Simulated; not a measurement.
# The 2H-MoSSe bilayer (2H stacking) between two gates, part 2 of 3

How do the bands of the 2H-MoSSe bilayer (2H stacking) follow a displacement field between two gates?

Plane-wave DFT, PBE-D3(BJ), built-in PAW (the session's first sound run).

So far. Step 2 (Relaxation): The lattice constant a goes from 3.250 to 3.214 Å.

### Step 3. Gated layer, displacement field 0, start network

The slab is cut off from its images along the normal. Two sheets of opposite charge stand for the gates, so the stack stays neutral in a displacement field; barriers ahead of the sheets keep electrons from leaking to them. The uncharged case sets the zero.

The cell differs from the one that the last finished run ended in (c 50.636 → 49.258 Å).

File input.yaml:

```yaml
crystal:
  lattice:
    - [3.2142295534, 0.0, 0.0]
    - [-1.6071147767, 2.7836044468, 0.0]
    - [0.0, 0.0, 49.2580183057]
  atoms:
    - { symbol: Se, position: [0.3333333333, 0.6666666667, 0.40399514] }
    - { symbol: Mo, position: [0.0, 0.0, 0.4387014395] }
    - { symbol: S, position: [0.3333333333, 0.6666666667, 0.4698193956] }
    - { symbol: Se, position: [0.0, 0.0, 0.5301673762] }
    - { symbol: Mo, position: [0.3333333333, 0.6666666667, 0.5648624889] }
    - { symbol: S, position: [0.0, 0.0, 0.59600486] }
  periodic: [true, true, false]
  symmetry: { detect: true }
kpoints:
  mp_grid: { grid: [24, 24, 1] }
  band_path:
    path: [[0, 0, 0], [0.5, 0, 0], [0.33333333, 0.33333333, 0], [0, 0, 0]]
    npoints: 16
hamiltonian:
  xc: pbe
  dispersion: d3bj
scf:
  occupations: { method: fermi_dirac, width: 0.02585 }
  convergence: { dr2_threshold: 1.0e-10 }
output:
  forces: true
  eigenvalues: true
  dos: { projected: true, e_range: [-3, 3], de: 0.01 }
  write_potential: true
  write_density: true
  volumetric_format: npy
  elf: true
external_charges:
  - { charge: 0, barrier: 10, axis: 3, height: 32.858, sigma: 0.25 }
  - { charge: 0, barrier: 10, axis: 3, height: 16.4, sigma: 0.25 }
```

Run with:

```console
$ dft run input.yaml --threads 4 --pin off --max-ram 8192MiB --backend cpu --events-out ev --progress --plain --runs-dir out
```

Numbers of over 12 decimals in the logs are rounded to 6 here.

What it wrote:

```text
[...]
Crystal: 6 atoms, lattice volume = 440.719 Å³
Basis set: ecut = 420 eV, 8769 PW (Γ), exchange–correlation on 48×48×720 points (8 copies of the dense FFT grid, shifted against one another)
Bands: 44, of which v1, the nominal top of the filled ones, is band 36 counted from 1 (35 counted from 0)
Symmetry: 6 space group operations
[...]
k-points: 61 of 576 (time reversal used)
[...]
SCF iter   1: F=—  HF=-22661.266668 eV  |F-HF|=—  |Δ(HF+E_count)|=         —  Δρ=3.34e-3  dr2=2.34e-1  ethr=1.77e-3  ⟨swp⟩=18.9  Hψ=20549  notcnv=0  defer=8
[...]
SCF iter  15: F=-22661.261161 eV  HF=-22661.261161 eV  |F-HF|=3.49e-10  |Δ(HF+E_count)|=  1.38e-10  Δρ=9.33e-8  dr2=5.63e-11  ethr=1.00e-12  ⟨swp⟩=20.9  Hψ=24117  notcnv=0
SCF 1 converged in 15 iterations: F = -22661.261161 eV  dr2 = 5.63e-11
[...]
NSCF: frozen V_eff on 49 k-points
WARN: The output density's exchange-correlation potential varies sharply where the density is thin. Do not read a vacuum level from v_tot or v_xc, or from such a field of the output density. On a cell that repeats whose density bears no net charge and no dipole along the vacuum's axis use v_es (v_loc + v_h of the components); under efield.dipole_correction with no amplitude use v_es + v_field, which holds any externa [...]
SCF converged after 15 iterations
Free energy (F): -22661.261161 eV
[...]
Internal energy: -22661.261161 eV  (E = F + TS)
E sigma→0 (E₀):  -22661.261161 eV
Fermi energy:    -4.697777 eV
[...]
--- Forces (eV/Å), atoms and charges each counted from 1 ---
  atom   1  Se    -0.00000000     0.00000000     0.00704475
  atom   2  Mo    -0.00000000    -0.00000000     0.00032130
  atom   3  S     -0.00000000     0.00000000    -0.00095319
  atom   4  Se     0.00000000    -0.00000000     0.00183244
  atom   5  Mo     0.00000000    -0.00000000    -0.00194679
  atom   6  S     -0.00000000    -0.00000000    -0.00383697
  external charge   1     0.00000000     0.00000000     0.00425796
  external charge   2     0.00000000     0.00000000    -0.00672087
  max |Σ_I F_I| component, the external charges' with the atoms': 1.37e-6 eV/Å
--- Band table (eV; the first three rows and the last of 61) ---
  k-point 0: bands = [... 32 lower, -6.4110, -6.4110, -5.7320, -5.1088, -3.0495, -3.0495, -2.6917, -2.6917, ... 4 higher]
  k-point 1: bands = [... 32 lower, -6.4487, -6.4176, -5.7155, -5.1390, -3.0880, -3.0192, -2.8044, -2.7163, ... 4 higher]
  k-point 2: bands = [... 32 lower, -6.5502, -6.4329, -5.7006, -5.2320, -3.2010, -3.0526, -2.9805, -2.7409, ... 4 higher]
  k-point 60: bands = [... 32 lower, -7.8975, -7.4055, -5.9235, -5.2810, -4.2329, -3.5886, -3.2406, -2.5406, ... 4 higher]
```

Elapsed: 86 s, on 4 threads of Intel Xeon Platinum 8259CL at 2.50GHz (Skylake/Cascade Lake), shared host; peak memory 1.5 GiB.

In the SCF lines HF is the Harris–Foulkes energy and dr2 the Hartree energy of the density residual, in eV; the loop may stop once dr2 is under the threshold and the program's other checks hold. Hψ counts applications of the Hamiltonian.

Numbers from this step:

| Property | Result |
| --- | --- |
| gap along the path | 0.8719 eV |
| smallest direct gap along the path | 1.048 eV |
| gap, the smaller of path and mesh | 0.8719 eV |
| potential beyond the upper barrier and gate, less the barrier, from the Fermi level | 5.406 eV |

Running mean over a fixed 2.6 Å (it still follows the layers) of the planar mean; beyond a gate it holds the 10 eV model barrier. Table of electron's electrostatic potential energy less the Fermi level by z:

z (Å), electron's electrostatic potential energy less the Fermi level (eV) and a bar from the least value:
```
        4       14.0 ############################
        6       14.0 ############################
        8       14.0 ############################
       10       14.0 ############################
       12       14.0 ############################
       14       14.0 ############################
       16       10.5 #########################
       18        2.8 ################
       20       -5.8 #######
       22      -11.8 
       24       -1.7 ###########
       26       -3.8 #########
       28      -11.0 #
       30       -1.4 ###########
       32        7.0 #####################
       34       14.6 #############################
       36       15.4 ##############################
       38       15.4 ##############################
       40       15.4 ##############################
       42       15.4 ##############################
       44       15.4 ##############################
```

The density of states has structure finer than the step of the table below, so its rows give means over 0.1 eV, whole bins alone (the curve runs from -3 to 2.29 eV). Peaks (eV: height): -2.80: 9.22, -2.53: 9.28, -1.80: 10.2, -1.72: 12.3, 1.35: 10.0, 1.62: 12.0, 1.92: 13.6.

The density of states by energy, zero at the Fermi level of the run, which the smearing sets inside the gap; means over each step:

```tsv
energy (eV)	density of states (states/eV a cell)
-2.9	5.70
-2.8	6.38
-2.7	4.44
-2.6	4.43
-2.5	7.13
-2.4	5.19
-2.3	5.87
-2.2	6.20
-2.1	4.53
-2.0	4.88
-1.9	4.11
-1.8	7.79
-1.7	5.72
-1.6	3.49
-1.5	2.95
-1.4	2.87
-1.3	3.12
-1.2	4.71
-1.1	3.82
-1.0	3.64
-0.9	2.47
-0.8	1.86
-0.7	1.29
-0.6	0.766
-0.5	0.413
-0.4	0.138
-0.3	0
-0.2	0
-0.1	0
0.0	0
0.1	0
0.2	0
0.3	0
0.4	0.0146
0.5	1.92
0.6	2.79
0.7	4.33
0.8	4.02
0.9	3.46
1.0	2.65
1.1	4.93
1.2	6.95
1.3	7.96
1.4	7.12
1.5	5.24
1.6	6.85
1.7	6.10
1.8	6.06
1.9	8.30
2.0	8.64
2.1	5.92
2.2	3.61
```

Projected DOS per atom over height of the atomic layer and energy from the Fermi level. Layers: Se Mo S Se Mo S from below.

Ten even steps from '_' (0.00 states/eV) to '@' (3.37 states/eV), each cell a mean:
```
__::....++::
..==..::@@::
..--::..##..
..**::..++__
::@@::..--__
..**________
::##..______
__::________
____________
____________
____________
____________
________::__
______..==::
______..++::
__--__......
..++..::::..
..==..--::::
::::..==--::
--::..==::--
----::::....
----::..--::
```
Columns: height of the atomic layer (Å) from 19.9 to 29.4 (not evenly spaced); rows upwards: energy from the Fermi level (eV) from -2.98 to 2.27.

Electronic bands along the path, in eV, zero at the Fermi level of the run, which the smearing sets inside the gap:

```tsv
point	band 33	band 34	band 35	band 36	band 37	band 38	band 39	band 40
Γ	-1.71	-1.71	-1.03	-0.41	1.65	1.65	2.01	2.01
halfway	-2.09	-1.95	-1.79	-1.26	0.72	1.16	1.36	1.82
M	-1.91	-1.88	-1.26	-1.22	0.98	1.36	1.62	2.04
halfway	-2.84	-2.49	-1.46	-0.81	0.85	1.47	1.68	1.97
K	-3.20	-2.71	-1.23	-0.58	0.46	1.11	1.46	2.16
halfway	-2.33	-1.82	-1.75	-1.17	0.46	1.07	1.16	1.65
Γ	-1.71	-1.71	-1.03	-0.41	1.65	1.65	2.01	2.01
```

Valence density in the ca plane at fractional y = 0.667, with atoms of Se and S and Mo within 0.2 Å of it. It is the smooth field of the valence electrons, not physical close to the nuclei.

Ten steps, logarithmic in the rise over the least value, from '0' (0 e/Å³) to '9' (26 e/Å³), each cell a mean:
```
00000000000000000001111222211100001122211111
00000000000000000001111222211100001122211111
00000000000000000012221122222210000112212222
00000000000000000124542111233321000011124553
00000000000000001248973211232232100001136665
00000000000000001249973211232232100001136765
00000000000000000135642111233332000011124654
00000000000000000012222122222211000112222332
```
Columns run along c (16.0 Å, from fractional 0.26 to 0.58 of the cell), rows up along a (3.2 Å). Atoms in or near the plane, at fractional coordinates: Se at (0.40, 0.33), S at (0.47, 0.33), Mo at (0.56, 0.33).

ELF in the ca plane at fractional y = 0.667, with atoms of Se and S and Mo within 0.2 Å of it. It is the smooth field of the valence electrons, not physical close to the nuclei.

Ten even steps from '0' (0.00) to '9' (0.93), each cell a mean:
```
00000000000000000123332233123321015777753224
00000000000000000112321133112210026777753234
00000000000000023567764222357764113667642222
00000000000001257888777422588898401244325664
00000000000002479995357423673389710012247667
00000000000002479984256423762289710012247567
00000000000001368997677422687799500234335774
00000000000000124677775222368875103566532332
```
Columns run along c (16.0 Å, from fractional 0.26 to 0.58 of the cell), rows up along a (3.2 Å). Atoms in or near the plane, at fractional coordinates: Se at (0.40, 0.33), S at (0.47, 0.33), Mo at (0.56, 0.33).

Electrostatic potential energy in the ca plane at fractional y = 0.667, with atoms of Se and S and Mo within 0.2 Å of it. With pseudopotentials it is smooth inside the atoms' cores, unlike the true potential.

Values in eV, 5 rows by 16 columns, each cell a mean:
```
  9   9   9   8   0  -1  -2  -5 -15 -16  -4  -1  -4 -15  -6  -6
  9   9   9   8   0  -1  -5 -12 -11 -12  -9  -3  -3 -10 -10 -14
  9   9   9   8   0  -1 -14 -21 -11 -11 -38 -13  -1  -4 -30 -45
  9   9   9   8   0  -1 -15 -17 -12 -13 -40 -16  -1  -3 -34 -48
  9   9   9   8   0  -1  -8 -19 -10 -10 -20  -5  -2  -7 -17 -27
```
Columns run along c (16.0 Å, from fractional 0.26 to 0.58 of the cell; values clipped at the 3rd and 97th percentile), rows up along a (3.2 Å). Atoms in or near the plane, at fractional coordinates: Se at (0.40, 0.33), S at (0.47, 0.33), Mo at (0.56, 0.33).

The gap, the smaller of path and mesh, is 0.872 eV.

### Step 4. Gated layer, displacement field 0.905 V/nm

Edit input.yaml of step 3 so:

```diff
@@ -28,3 +28,2 @@
   eigenvalues: true
-  dos: { projected: true, e_range: [-3, 3], de: 0.01 }
   write_potential: true
@@ -32,5 +31,6 @@
   volumetric_format: npy
-  elf: true
 external_charges:
   - { charge: 0, barrier: 10, axis: 3, height: 32.858, sigma: 0.25 }
+  - { charge: -0.004474, axis: 3, height: 34.358, sigma: 0.5 }
   - { charge: 0, barrier: 10, axis: 3, height: 16.4, sigma: 0.25 }
+  - { charge: 0.004474, axis: 3, height: 14.9, sigma: 0.5 }
```

What it wrote:

```text
[...]
Crystal: 6 atoms, lattice volume = 440.719 Å³
Basis set: ecut = 420 eV, 8769 PW (Γ), exchange–correlation on 48×48×720 points (8 copies of the dense FFT grid, shifted against one another)
Bands: 44, of which v1, the nominal top of the filled ones, is band 36 counted from 1 (35 counted from 0)
Symmetry: 6 space group operations
[...]
k-points: 61 of 576 (time reversal used)
[...]
SCF iter   1: F=—  HF=-22663.683055 eV  |F-HF|=—  |Δ(HF+E_count)|=         —  Δρ=4.00e-2  dr2=1.10e1  ethr=3.10e-3  ⟨swp⟩=19.7  Hψ=20411  notcnv=0
[...]
SCF iter  18: F=-22661.253172 eV  HF=-22661.253172 eV  |F-HF|=2.87e-10  |Δ(HF+E_count)|=  3.86e-10  Δρ=3.36e-8  dr2=6.06e-12  ethr=1.00e-12  ⟨swp⟩=25.1  Hψ=22107  notcnv=0
SCF 1 converged in 18 iterations: F = -22661.253172 eV  dr2 = 6.06e-12
[...]
SCF converged after 18 iterations
Free energy (F): -22661.253172 eV
[...]
Internal energy: -22661.253172 eV  (E = F + TS)
E sigma→0 (E₀):  -22661.253172 eV
Fermi energy:    -4.710135 eV
[...]
--- Forces (eV/Å), atoms and charges each counted from 1 ---
  atom   1  Se    -0.00000000     0.00000000     0.01099983
  atom   2  Mo    -0.00000000     0.00000000    -0.00837536
  atom   3  S     -0.00000000     0.00000000     0.00464002
  atom   4  Se     0.00000000    -0.00000000     0.00570310
  atom   5  Mo     0.00000000     0.00000000    -0.00950795
  atom   6  S     -0.00000000    -0.00000000    -0.00041181
  external charge   1     0.00000000     0.00000000     0.00403000
  external charge   2     0.00000000     0.00000000    -0.00020250
  external charge   3     0.00000000     0.00000000    -0.00707811
  external charge   4     0.00000000     0.00000000     0.00020225
  max |Σ_I F_I| component, the external charges' with the atoms': 5.50e-7 eV/Å
--- Band table (eV; the first three rows and the last of 61) ---
  k-point 0: bands = [... 32 lower, -6.3836, -6.3836, -5.7337, -5.0948, -3.0883, -3.0883, -2.7372, -2.7372, ... 4 higher]
  k-point 1: bands = [... 32 lower, -6.4213, -6.3961, -5.7157, -5.1241, -3.1272, -3.0574, -2.8500, -2.7623, ... 4 higher]
  k-point 2: bands = [... 32 lower, -6.5231, -6.4227, -5.7002, -5.2136, -3.2445, -3.0944, -3.0180, -2.7874, ... 4 higher]
  k-point 60: bands = [... 32 lower, -7.9070, -7.3775, -5.9657, -5.2541, -4.2750, -3.5610, -3.2742, -2.5836, ... 4 higher]
```

Wall time 76 s (4 threads); peak memory 1.4 GiB.

Numbers from this step:

```yaml
gap_along_the_path: 0.8185 eV
smallest_direct_gap_along_the_path: 0.9791 eV
gap_the_smaller_of_path_and_mesh: 0.8185 eV
potential_beyond_the_upper_barrier_and_gate_less_the_barrier_from_the_fermi_level: 5.812 eV
```

Electronic bands along the path, in eV, zero at the Fermi level of the run, which the smearing sets inside the gap:

```tsv
point	band 33	band 34	band 35	band 36	band 37	band 38	band 39	band 40
Γ	-1.67	-1.67	-1.02	-0.38	1.62	1.62	1.97	1.97
halfway	-2.09	-1.92	-1.79	-1.22	0.69	1.13	1.37	1.86
M	-1.94	-1.91	-1.22	-1.18	0.95	1.33	1.66	2.08
halfway	-2.80	-2.45	-1.49	-0.77	0.82	1.50	1.66	1.95
K	-3.20	-2.67	-1.26	-0.54	0.44	1.15	1.44	2.13
halfway	-2.30	-1.84	-1.71	-1.13	0.43	1.07	1.14	1.66
Γ	-1.67	-1.67	-1.02	-0.38	1.62	1.62	1.97	1.97
```

The gap, the smaller of path and mesh, is 0.818 eV.

### Step 5. Gated layer, displacement field 1.81 V/nm

Edit input.yaml of step 4 so:

```diff
@@ -33,4 +33,4 @@
   - { charge: 0, barrier: 10, axis: 3, height: 32.858, sigma: 0.25 }
-  - { charge: -0.004474, axis: 3, height: 34.358, sigma: 0.5 }
+  - { charge: -0.008947, axis: 3, height: 34.358, sigma: 0.5 }
   - { charge: 0, barrier: 10, axis: 3, height: 16.4, sigma: 0.25 }
-  - { charge: 0.004474, axis: 3, height: 14.9, sigma: 0.5 }
+  - { charge: 0.008947, axis: 3, height: 14.9, sigma: 0.5 }
```

What it wrote:

```text
[...]
Crystal: 6 atoms, lattice volume = 440.719 Å³
Basis set: ecut = 420 eV, 8769 PW (Γ), exchange–correlation on 48×48×720 points (8 copies of the dense FFT grid, shifted against one another)
Bands: 44, of which v1, the nominal top of the filled ones, is band 36 counted from 1 (35 counted from 0)
Symmetry: 6 space group operations
[...]
k-points: 61 of 576 (time reversal used)
[...]
--- Band table (eV; the first three rows and the last of 61) ---
  k-point 0: bands = [... 32 lower, -6.3572, -6.3572, -5.7377, -5.0793, -3.1276, -3.1276, -2.7832, -2.7832, ... 4 higher]
  k-point 1: bands = [... 32 lower, -6.3950, -6.3758, -5.7179, -5.1077, -3.1670, -3.0962, -2.8961, -2.8088, ... 4 higher]
  k-point 2: bands = [... 32 lower, -6.4971, -6.4140, -5.7016, -5.1937, -3.2889, -3.1363, -3.0561, -2.8344, ... 4 higher]
  k-point 60: bands = [... 32 lower, -7.9124, -7.3502, -6.0084, -5.2284, -4.3176, -3.5345, -3.3095, -2.6272, ... 4 higher]
[key lines of the parts left out:]
SCF converged after 17 iterations
Free energy (F): -22661.241893 eV
Fermi energy:    -4.722460 eV
```

Elapsed: 76 s, on 4 threads; peak memory 1.4 GiB; 4.9 min of CPU time.

The gap, the smaller of path and mesh, is 0.762 eV.

### Step 6. Gated layer, displacement field 2.71 V/nm

Edit input.yaml of step 5 so:

```diff
@@ -33,4 +33,4 @@
   - { charge: 0, barrier: 10, axis: 3, height: 32.858, sigma: 0.25 }
-  - { charge: -0.008947, axis: 3, height: 34.358, sigma: 0.5 }
+  - { charge: -0.013421, axis: 3, height: 34.358, sigma: 0.5 }
   - { charge: 0, barrier: 10, axis: 3, height: 16.4, sigma: 0.25 }
-  - { charge: 0.008947, axis: 3, height: 14.9, sigma: 0.5 }
+  - { charge: 0.013421, axis: 3, height: 14.9, sigma: 0.5 }
```

What it wrote:

```text
[...]
Crystal: 6 atoms, lattice volume = 440.719 Å³
Basis set: ecut = 420 eV, 8769 PW (Γ), exchange–correlation on 48×48×720 points (8 copies of the dense FFT grid, shifted against one another)
Bands: 44, of which v1, the nominal top of the filled ones, is band 36 counted from 1 (35 counted from 0)
Symmetry: 6 space group operations
[...]
k-points: 61 of 576 (time reversal used)
[...]
--- Band table (eV; the first three rows and the last of 61) ---
  k-point 0: bands = [... 32 lower, -6.3320, -6.3320, -5.7436, -5.0625, -3.1675, -3.1675, -2.8296, -2.8296, ... 4 higher]
  k-point 1: bands = [... 32 lower, -6.3699, -6.3567, -5.7217, -5.0900, -3.2073, -3.1356, -2.9425, -2.8557, ... 4 higher]
  k-point 2: bands = [... 32 lower, -6.4722, -6.4067, -5.7043, -5.1725, -3.3341, -3.1783, -3.0949, -2.8818, ... 4 higher]
  k-point 60: bands = [... 32 lower, -7.9137, -7.3237, -6.0517, -5.2037, -4.3606, -3.5093, -3.3462, -2.6712, ... 4 higher]
[key lines of the parts left out:]
SCF converged after 18 iterations
Free energy (F): -22661.227322 eV
Fermi energy:    -4.734809 eV
```

Run time: 83 s. Hardware: 4 threads; peak memory 1.4 GiB; 5.4 min of CPU time.

The electronic bands at the labelled points (eV, zero at the Fermi level of the run, which the smearing sets inside the gap):

```tsv
point	band 33	band 34	band 35	band 36	band 37	band 38	band 39	band 40
Γ	-1.60	-1.60	-1.01	-0.33	1.57	1.57	1.91	1.91
halfway	-2.09	-1.84	-1.77	-1.13	0.62	1.07	1.38	1.93
M	-2.01	-1.96	-1.14	-1.09	0.89	1.27	1.74	2.16
halfway	-2.73	-2.38	-1.55	-0.69	0.76	1.51	1.66	1.92
K	-3.18	-2.59	-1.32	-0.47	0.37	1.23	1.39	2.06
halfway	-2.24	-1.89	-1.64	-1.04	0.37	1.04	1.11	1.69
Γ	-1.60	-1.60	-1.01	-0.33	1.57	1.57	1.91	1.91
```

The gap, the smaller of path and mesh, is 0.702 eV.

### Step 7. Gated layer, displacement field 3.62 V/nm

Edit input.yaml of step 6 so:

```diff
@@ -28,2 +28,3 @@
   eigenvalues: true
+  dos: { projected: true, e_range: [-3, 3], de: 0.01 }
   write_potential: true
@@ -31,6 +32,7 @@
   volumetric_format: npy
+  elf: true
 external_charges:
   - { charge: 0, barrier: 10, axis: 3, height: 32.858, sigma: 0.25 }
-  - { charge: -0.013421, axis: 3, height: 34.358, sigma: 0.5 }
+  - { charge: -0.017894, axis: 3, height: 34.358, sigma: 0.5 }
   - { charge: 0, barrier: 10, axis: 3, height: 16.4, sigma: 0.25 }
-  - { charge: 0.013421, axis: 3, height: 14.9, sigma: 0.5 }
+  - { charge: 0.017894, axis: 3, height: 14.9, sigma: 0.5 }
```

What it wrote:

```text
[...]
Crystal: 6 atoms, lattice volume = 440.719 Å³
Basis set: ecut = 420 eV, 8769 PW (Γ), exchange–correlation on 48×48×720 points (8 copies of the dense FFT grid, shifted against one another)
Bands: 44, of which v1, the nominal top of the filled ones, is band 36 counted from 1 (35 counted from 0)
Symmetry: 6 space group operations
[...]
k-points: 61 of 576 (time reversal used)
[...]
--- Band table (eV; the first three rows and the last of 61) ---
  k-point 0: bands = [... 32 lower, -6.3080, -6.3080, -5.7512, -5.0449, -3.2079, -3.2079, -2.8763, -2.8763, ... 4 higher]
  k-point 1: bands = [... 32 lower, -6.3460, -6.3390, -5.7270, -5.0715, -3.2482, -3.1755, -2.9893, -2.9029, ... 4 higher]
  k-point 2: bands = [... 32 lower, -6.4486, -6.4009, -5.7079, -5.1507, -3.3801, -3.2204, -3.1341, -2.9295, ... 4 higher]
  k-point 60: bands = [... 32 lower, -7.9115, -7.2981, -6.0953, -5.1802, -4.4040, -3.4853, -3.3842, -2.7155, ... 4 higher]
[key lines of the parts left out:]
SCF converged after 18 iterations
Free energy (F): -22661.209471 eV
Fermi energy:    -4.747243 eV
```

Wall time 88 s (4 threads); peak memory 1.5 GiB; 5.7 min of CPU time.

The gap, the smaller of path and mesh, is 0.641 eV.

(Continued in part 3 of 3.)

[Logs are printed without paths, hosts, clocks, repeated set-up lines and the standing remarks that a program may print on its own settings, such as how far it seeks lower states.]

[Hosts, paths, dates, database ids (printed as entryN), source tags and the programs' standing remarks are cut or masked in the printed files.]

[Maps of the electrostatic potential energy from the program leave out the sawtooth potential of an applied field or a dipole correction, so their vacuum need not be flat; planar profiles and work functions include it.]

[The density of states shown here was stored with 400 of the rows of the run's finer table, so its peaks can read low, often by over a quarter, or be missed, and its means over a window can be off by a tenth or more.]
